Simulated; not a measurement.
## How many bands does the GW gap of BiTeBr (2H monolayer (Janus)) need?

Wanted: a G0W0 gap for BiTeBr (2H monolayer (Janus)) that is converged in bands and cutoff, or an estimate of the limit.

Method: G0W0 on PBE, plane waves, PAW.

## 1. The starting structure

The cell holds 3 atoms: 1 Bi, 1 Te and 1 Br. Its edges and angles: a = 4.228 Å, b = 4.228 Å, c = 30.900 Å, α = 90.0°, β = 90.0°, γ = 120.0°. Vacuum lies along c.

The structure was relaxed with PBE. The runs that relaxed it are not among those shown. Spin-orbit coupling is left out unless a step names it. The default PAW set here is soft_2. Its files were made with PBE. The Coulomb interaction is cut off across the vacuum.

## 2. 104 empty bands, screening to 21 eV

Now the one-shot GW correction: screening in the RPA, then the self-energy of the levels asked for.

input.yaml reads:

```yaml
crystal:
  lattice:
    - [4.2283714997, 0.0, 0.0]
    - [-2.1141857498, 3.6618771354, 0.0]
    - [0.0, 0.0, 30.9]
  atoms:
    - { symbol: Bi, position: [0.3333333333, 0.6666666667, 0.5025204869] }
    - { symbol: Te, position: [0.6666666667, 0.3333333333, 0.5623106309] }
    - { symbol: Br, position: [0.6666666667, 0.3333333333, 0.4376893691] }
  periodic: [true, true, false]
kpoints:
  mp_grid: { grid: [6, 6, 1] }
hamiltonian:
  xc: pbe
scf:
  occupations: { method: fixed }
gw:
  n_empty_bands: 104
  ecut_chi: 21.0
  qp_bands: [v2, c2]
  qp_kpoints: band_edges
  screening: { model: contour_deformation }
```

Command:

```bash
dft run input.yaml --threads 8 --pin off --max-ram 13824MiB --backend cpu --events-out ev --progress --plain --runs-dir out
```

Numbers of over 12 decimals in the logs are rounded to 6 here.

The program printed:

```text
Engine: dft, aarch64-unknown-linux-gnu
Pseudopotentials: kind: paw
Pseudopotential: Bi, paw, valence charge 15, recommended cutoff 420 eV (normal), Bi.paw
Pseudopotential: Te, paw, valence charge 16, recommended cutoff 420 eV (normal), Te.paw
Pseudopotential: Br, paw, valence charge 7, recommended cutoff 420 eV (normal), Br.paw
Functional definition: PBE
  parameter kappa = 0.804
  parameter beta = 0.066725
  exchange = pbe_x(kappa = kappa, mu = beta*pi^2/3)
  correlation = pbe_c(beta = beta)
Crystal: 3 atoms, lattice volume = 478.449 Å³
Basis set: ecut = 420 eV, 9301 PW (Γ)
Bands: 23, of which v1, the nominal top of the filled ones, is band 19 counted from 1 (18 counted from 0)
Symmetry: 6 space group operations
Space group: P3m1 (ITA 156), of the structure as read, at distance tolerance 7.8e-5 Å
k-points: 7 of 36 (time reversal used)
Non-local potential: Bi, projectors of the file, l = 0: 2, l = 1: 2, l = 2: 2, l = 3: 2
Non-local potential: Te, projectors of the file, l = 0: 2, l = 1: 2, l = 2: 2, l = 3: 2
Non-local potential: Br, projectors of the file, l = 0: 2, l = 1: 2, l = 2: 2
PAW form: soft (Blöchl's): semilocal exchange-correlation on the pseudo side does not see the compensation charge
PAW one-centre angular grid: Bi, 590 points (default); XC on 64 Gauss nodes
PAW one-centre angular grid: Te, 590 points (default); XC on 64 Gauss nodes
PAW one-centre angular grid: Br, 110 points (default); XC on 64 Gauss nodes
Initial density: superposition of atomic densities (neutral atoms: chi_scale 0, normalization atom), corrected by the library's trained network
Initial wavefunctions: pseudopotential atomic-orbital guess
Functional: x = pbe(κ = 0.804, μ = 0.219515), c = pbe(β = 0.066725)
SCF iter   1: F=—  HF=-22160.836568 eV  |F-HF|=—  |Δ(HF+E_count)|=         —  Δρ=1.26e-3  dr2=1.02e-1  ethr=1.77e-3  ⟨swp⟩=7.6  Hψ=800  notcnv=0  defer=11
preconditioner: auto → Resta (q_TF=auto, 1.789 Å⁻¹)  ε∞=1.7  [insulator: Δε(μ)=1.874 eV  Ē_g=8.446 eV  n_scr=46 (ndim 8)  ℏωp=7.2 eV  f_vac=0.751  ε∞_Penn≈1.7  vacuum switching on, ρ_ref=5.2e-3 e/Å³]
SCF iter   2: F=—  HF=-22160.888749 eV  |F-HF|=—  |Δ(HF+E_count)|=   5.22e-2  Δρ=3.28e-3  dr2=7.41e-1  ethr=2.67e-4  ⟨swp⟩=5.1  Hψ=487  notcnv=0  defer=11  recentre
SCF iter   3: F=—  HF=-22160.829048 eV  |F-HF|=—  |Δ(HF+E_count)|=   5.97e-2  Δρ=5.55e-4  dr2=5.22e-3  ethr=2.67e-4  ⟨swp⟩=4.0  Hψ=230  notcnv=0  defer=12
SCF iter   4: F=—  HF=-22160.830924 eV  |F-HF|=—  |Δ(HF+E_count)|=   1.88e-3  Δρ=2.81e-4  dr2=1.09e-3  ethr=1.37e-5  ⟨swp⟩=3.1  Hψ=331  notcnv=0  defer=13
SCF iter   5: F=—  HF=-22160.831191 eV  |F-HF|=—  |Δ(HF+E_count)|=   2.66e-4  Δρ=1.47e-4  dr2=1.33e-4  ethr=2.87e-6  ⟨swp⟩=2.1  Hψ=212  notcnv=0  defer=13
SCF iter   6: F=—  HF=-22160.831264 eV  |F-HF|=—  |Δ(HF+E_count)|=   7.38e-5  Δρ=2.63e-5  dr2=3.52e-6  ethr=3.50e-7  ⟨swp⟩=3.4  Hψ=382  notcnv=0  defer=13
SCF iter   7: F=—  HF=-22160.831266 eV  |F-HF|=—  |Δ(HF+E_count)|=   1.44e-6  Δρ=7.53e-6  dr2=6.31e-7  ethr=9.26e-9  ⟨swp⟩=3.0  Hψ=335  notcnv=0  defer=11
SCF iter   8: F=—  HF=-22160.831266 eV  |F-HF|=—  |Δ(HF+E_count)|=   1.35e-7  Δρ=2.80e-6  dr2=1.40e-7  ethr=1.66e-9  ⟨swp⟩=3.0  Hψ=346  notcnv=0  defer=11
SCF iter   9: F=-22160.831266 eV  HF=-22160.831266 eV  |F-HF|=4.87e-9  |Δ(HF+E_count)|=   1.90e-8  Δρ=1.01e-6  dr2=1.17e-8  ethr=2.63e-10  ⟨swp⟩=20.0  Hψ=965  notcnv=0
SCF 1 converged in 9 iterations: F = -22160.831266 eV  dr2 = 1.17e-8
  greatest PAW one-centre occupation: 0.998 electrons in one spin orbital (limit 2), on the Te atom at site 1 (counted from 0), in its partial waves of l = 2
NSCF: frozen V_eff on 7 k-points
G₀W₀ screening: q 1/7
[... further progress lines ...]
SCF converged after 9 iterations
Free energy (F): -22160.831266 eV
Harris-Foulkes:  -22160.831266 eV  (|F-HF|=4.87e-9)
Internal energy: -22160.831266 eV  (E = F + TS)
E sigma→0 (E₀):  -22160.831266 eV
Fermi energy:    -6.248097 eV
--- Per-component energies (eV) ---
  E_band       = -905.974618
  E_kinetic    = 613.022352
  E_local      = -53806.926181  (includes V_loc(G=0)·N_el)
  E_nonlocal   = 321.407752
  E_hartree    = 26497.215258
  E_xc         = -539.231889
  E_vxc        = -350.509489  (∫ρ·V_xc dr)
  E_paw        = -17571.658336  (= ΣΔE_a)
  E_vpaw       = -677.390703  (= ΣTr[D̂ρ^β])
  E_aug_tail   = -0.000631  (compensation charges beyond the density's cutoff)
  E_ewald      = 22325.340409
  E_smearing   = -0.000000  (= −TS)
  E_closure    = 0.000000  (closes the sum)
  Σ components = -22160.831266   (vs F -22160.831266, Δ=0.00e0)
--- Band table (eV; the first three rows and the last of 7) ---
  k-point 0: bands = [... 15 lower, -7.3931, -6.9204, -6.2481, -6.2481, -4.0038, -3.7696, -3.7696, -1.1008]
  k-point 1: bands = [... 15 lower, -7.6352, -7.0850, -6.5113, -6.4437, -4.1675, -3.4180, -3.1018, -0.8061]
  k-point 2: bands = [... 15 lower, -8.0806, -7.2168, -6.8372, -6.8097, -4.2414, -3.0931, -3.0383, -0.3309]
  k-point 6: bands = [... 15 lower, -9.0842, -7.9282, -6.8787, -6.7134, -4.3892, -2.4793, -2.4639, 1.0648]
--- G₀W₀: contour deformation, 6 samples at zero and on the imaginary axis and 2 off it, 36 q-points, 104 empty bands' worth ---
  eigenvalues of the whole cell's RPA ε∞ on this k-mesh (on a slab, of 1 + 4πα/V) = 1.1844, 3.0513, 3.0513; static W/v taken at q = 0 is 0.526558
  gw.qp_kpoints: band_edges: 7 of 7 stored k-points solved, in 1 pass; an edge of the gap read off the rows below is read off those points alone
    ik  band        ε_KS         Σx   Σc(E_QP)       V_xc       Z   E_QP_lin       E_QP  E_QP is
     0    18     -6.2481   -16.0899     1.7177   -14.3971  0.7346    -6.2232    -6.2231  root
     0    19     -6.2481   -16.0899     1.7177   -14.3971  0.7346    -6.2232    -6.2231  root
     0    20     -4.0038    -9.5098    -2.5193   -12.9176  0.7628    -3.0895    -3.1153  root
     0    21     -3.7696    -9.8763    -2.5702   -13.4114  0.7456    -2.7688    -2.8048  root
     1    18     -6.5113   -16.4366     1.9572   -14.4326  0.7259    -6.5582    -6.5581  root
     1    19     -6.4437   -16.2265     1.7274   -14.4774  0.7293    -6.4654    -6.4654  root
     1    20     -4.1675    -9.3686    -2.4366   -12.6367  0.7541    -3.3130    -3.3361  root
     1    21     -3.4180   -10.1637    -2.6869   -13.8483  0.7363    -2.3730    -2.4202  root
     2    18     -6.8372   -16.9891     2.3008   -14.5536  0.7130    -6.9725    -6.9719  root
     2    19     -6.8097   -16.0522     2.0788   -13.8356  0.7149    -6.9481    -6.9474  root
     2    20     -4.2414    -9.2884    -2.3783   -12.4296  0.7529    -3.4599    -3.4786  root
     2    21     -3.0931   -10.1958    -2.8324   -14.0299  0.7259    -2.0356    -2.0913  root
     3    18     -6.9586   -17.1402     2.4083   -14.5691  0.7084    -7.1225    -7.1214  root
     3    19     -6.7710   -16.8767     2.4031   -14.2942  0.7078    -6.9516    -6.9503  root
     3    20     -4.2065    -8.6601    -2.5284   -11.9172  0.7529    -3.4605    -3.4778  root
     3    21     -3.4294    -8.9809    -2.6322   -12.4757  0.7488    -2.5376    -2.5668  root
     4    18     -6.9909   -17.2267     2.5725   -14.4375  0.7012    -7.2095    -7.2075  root
     4    19     -6.4246   -16.5428     1.8336   -14.6865  0.7273    -6.4472    -6.4471  root
     4    20     -3.7594    -9.3655    -2.5732   -12.7944  0.7472    -2.8755    -2.9036  root
     4    21     -3.6268    -9.6931    -2.6331   -13.2473  0.7398    -2.6702    -2.7057  root
     5    18     -6.9540   -17.0907     2.3766   -14.5400  0.7061    -7.1293    -7.1281  root
     5    19     -6.7268   -16.7216     2.2575   -14.3169  0.7124    -6.8747    -6.8739  root
     5    20     -4.0396    -9.2568    -2.4838   -12.5486  0.7437    -3.2081    -3.2316  root
     5    21     -3.1676    -9.5070    -2.8164   -13.2462  0.7369    -2.2021    -2.2449  root
     6    18     -6.8787   -16.8791     2.1824   -14.5526  0.7119    -7.0237    -7.0229  root
     6    19     -6.7134   -17.3522     2.5278   -14.6422  0.7063    -6.8969    -6.8956  root
     6    20     -4.3892    -9.0938    -2.3539   -12.2113  0.7473    -3.6068    -3.6257  root
     6    21     -2.4793    -9.9892    -2.9418   -13.9203  0.7198    -1.4323    -1.4899  root
```

Elapsed: 16 s, on 8 threads of Arm Neoverse V2, shared host; peak memory 2.1 GiB; 1.9 min of CPU time.

This step gave:

| Item | Value |
| --- | --- |
| bands summed | 123 |
| plane waves in the screening matrix | 113 |
| q-points in the mesh | 36 |
| G0W0 gap on the mesh | 2.597 eV |
| k of the valence top | 0, 0, 0 |
| k of the conduction bottom | 0.3333, 0.3333, 0 |
| starting gap on the mesh | 1.859 eV |
| Z at the valence top | 0.7346 |
| Z at the conduction bottom | 0.7473 |
| least direct G0W0 gap on the computed points | 3.108 eV |

The gap on the mesh goes from 1.86 eV to 2.60 eV, a correction of +0.74 eV. Between the two edge states, bare exchange in place of the xc potential would open the gap by 4.81 eV, and correlation takes back 4.07 eV.

## 3. 295 empty bands, screening to 42 eV

Bands and screening cutoff are moved together, since each hides the error of the other.

input.yaml, as its differences from that of step 2:

```diff
@@ -17,4 +17,4 @@
 gw:
-  n_empty_bands: 104
-  ecut_chi: 21.0
+  n_empty_bands: 295
+  ecut_chi: 42.0
   qp_bands: [v2, c2]
```

The program printed:

```text
[...]
Crystal: 3 atoms, lattice volume = 478.449 Å³
Basis set: ecut = 420 eV, 9301 PW (Γ)
Bands: 23, of which v1, the nominal top of the filled ones, is band 19 counted from 1 (18 counted from 0)
Symmetry: 6 space group operations
[...]
k-points: 7 of 36 (time reversal used)
[...]
SCF iter   1: F=—  HF=-22160.836568 eV  |F-HF|=—  |Δ(HF+E_count)|=         —  Δρ=1.26e-3  dr2=1.02e-1  ethr=1.77e-3  ⟨swp⟩=7.6  Hψ=800  notcnv=0  defer=11
[...]
SCF iter   9: F=-22160.831266 eV  HF=-22160.831266 eV  |F-HF|=4.87e-9  |Δ(HF+E_count)|=   1.90e-8  Δρ=1.01e-6  dr2=1.17e-8  ethr=2.63e-10  ⟨swp⟩=20.0  Hψ=965  notcnv=0
SCF 1 converged in 9 iterations: F = -22160.831266 eV  dr2 = 1.17e-8
[...]
NSCF: frozen V_eff on 7 k-points
G₀W₀ screening: q 1/7
[... further progress lines ...]
SCF converged after 9 iterations
Free energy (F): -22160.831266 eV
[...]
Internal energy: -22160.831266 eV  (E = F + TS)
E sigma→0 (E₀):  -22160.831266 eV
Fermi energy:    -6.248097 eV
[...]
--- Band table (eV; the first three rows and the last of 7) ---
  k-point 0: bands = [... 15 lower, -7.3931, -6.9204, -6.2481, -6.2481, -4.0038, -3.7696, -3.7696, -1.1008]
  k-point 1: bands = [... 15 lower, -7.6352, -7.0850, -6.5113, -6.4437, -4.1675, -3.4180, -3.1018, -0.8061]
  k-point 2: bands = [... 15 lower, -8.0806, -7.2168, -6.8372, -6.8097, -4.2414, -3.0931, -3.0383, -0.3309]
  k-point 6: bands = [... 15 lower, -9.0842, -7.9282, -6.8787, -6.7134, -4.3892, -2.4793, -2.4639, 1.0648]
[...]
bands read: the sum over 314 bands ends inside a degenerate multiplet in 1 slot, whose members it reads at an even weight; the widest, k=0: bands 314 to 315 (counted from 1) at 1/2 each
[...]
0    18     -6.2481   -16.0899     1.4283   -14.3971  0.7268    -6.5146    -6.5126  root
     0    19     -6.2481   -16.0899     1.4283   -14.3971  0.7268    -6.5146    -6.5126  root
     0    20     -4.0038    -9.5098    -2.7579   -12.9176  0.7563    -3.3415    -3.3540  root
     0    21     -3.7696    -9.8763    -2.8421   -13.4114  0.7384    -3.0601    -3.0767  root
     1    18     -6.5113   -16.4366     1.6936   -14.4326  0.7184    -6.8249    -6.8217  root
     1    19     -6.4437   -16.2265     1.4694   -14.4774  0.7220    -6.7259    -6.7233  root
     1    20     -4.1675    -9.3686    -2.6709   -12.6367  0.7479    -3.5597    -3.5705  root
     1    21     -3.4180   -10.1637    -2.9585   -13.8483  0.7288    -2.6702    -2.6918  root
[...]
6    18     -6.8787   -16.8791     1.9688   -14.5526  0.7053    -7.2415    -7.2364  root
     6    19     -6.7134   -17.3522     2.3107   -14.6422  0.6999    -7.1193    -7.1127  root
     6    20     -4.3892    -9.0938    -2.5621   -12.2113  0.7414    -3.8248    -3.8339  root
     6    21     -2.4793    -9.9892    -3.1970   -13.9203  0.7130    -1.7153    -1.7451  root
```

The job ended after 61 s (8 threads; peak memory 5.8 GiB).

This step gave:

| Property | Result |
| --- | --- |
| bands summed | 314 |
| plane waves in the screening matrix | 285 |
| q-points in the mesh | 36 |
| G0W0 gap on the mesh | 2.679 eV |
| k of the valence top | 0, 0, 0 |
| k of the conduction bottom | 0.3333, 0.3333, 0 |
| starting gap on the mesh | 1.859 eV |
| Z at the valence top | 0.7268 |
| Z at the conduction bottom | 0.7414 |
| least direct G0W0 gap on the computed points | 3.153 eV |

Against the run with 6×6×1 mesh, 104 empty bands, screening to 21 eV, the gap moves by +0.08 eV.

## 4. 636 empty bands, screening to 70 eV

input.yaml, as its differences from that of step 3:

```diff
@@ -16,5 +16,6 @@
   occupations: { method: fixed }
+  convergence: { dr2_threshold: 1.0e-10 }
 gw:
-  n_empty_bands: 295
-  ecut_chi: 42.0
+  n_empty_bands: 636
+  ecut_chi: 70.0
   qp_bands: [v2, c2]
```

The program printed:

```text
[...]
Crystal: 3 atoms, lattice volume = 478.449 Å³
Basis set: ecut = 420 eV, 9301 PW (Γ)
Bands: 23, of which v1, the nominal top of the filled ones, is band 19 counted from 1 (18 counted from 0)
Symmetry: 6 space group operations
[...]
k-points: 7 of 36 (time reversal used)
[...]
1    21     -3.4179   -10.1636    -3.1851   -13.8483  0.7257    -2.9090    -2.9184  root
[...]
6    18     -6.8786   -16.8791     1.7638   -14.5525  0.7014    -7.4548    -7.4414  root
     6    19     -6.7134   -17.3522     2.1010   -14.6422  0.6958    -7.3388    -7.3224  root
     6    20     -4.3892    -9.0938    -2.7350   -12.2113  0.7390    -4.0026    -4.0067  root
     6    21     -2.4792    -9.9891    -3.4127   -13.9203  0.7096    -1.9475    -1.9607  root
[key lines of the parts left out:]
SCF converged after 11 iterations
Free energy (F): -22160.831266 eV
Fermi energy:    -6.248026 eV
```

It took 4.7 min on 8 threads; peak memory 11 GiB.

This step gave:

```yaml
bands_summed: 655
plane_waves_in_the_screening_matrix: 613
g0w0_gap_on_the_mesh: 2.768 eV
k_of_the_valence_top: 0, 0, 0
k_of_the_conduction_bottom: 0.3333, 0.3333, 0
starting_gap_on_the_mesh: 1.859 eV
least_direct_g0w0_gap_on_the_computed_points: 3.200 eV
```

Against the run with 6×6×1 mesh, 295 empty bands, screening to 42 eV, the gap moves by +0.09 eV.

[end of part 1 of 2]

[Paths, hosts, dates, memory and timing lines, banners, echoed tables and standing remarks are left out of the program output.]

[Logs are printed without paths, hosts, clocks, repeated set-up lines and the standing remarks that a program may print on its own settings, such as how far it seeks lower states.]

[Runs of the session that timed out or met a known fault of the program may be left out.]

[Cells called generated may have been cut or substituted from an entry of the Crystallography Open Database or the Materials Project.]

[Hosts, paths, dates, database ids (printed as entryN), source tags and the programs' standing remarks are cut or masked in the printed files.]
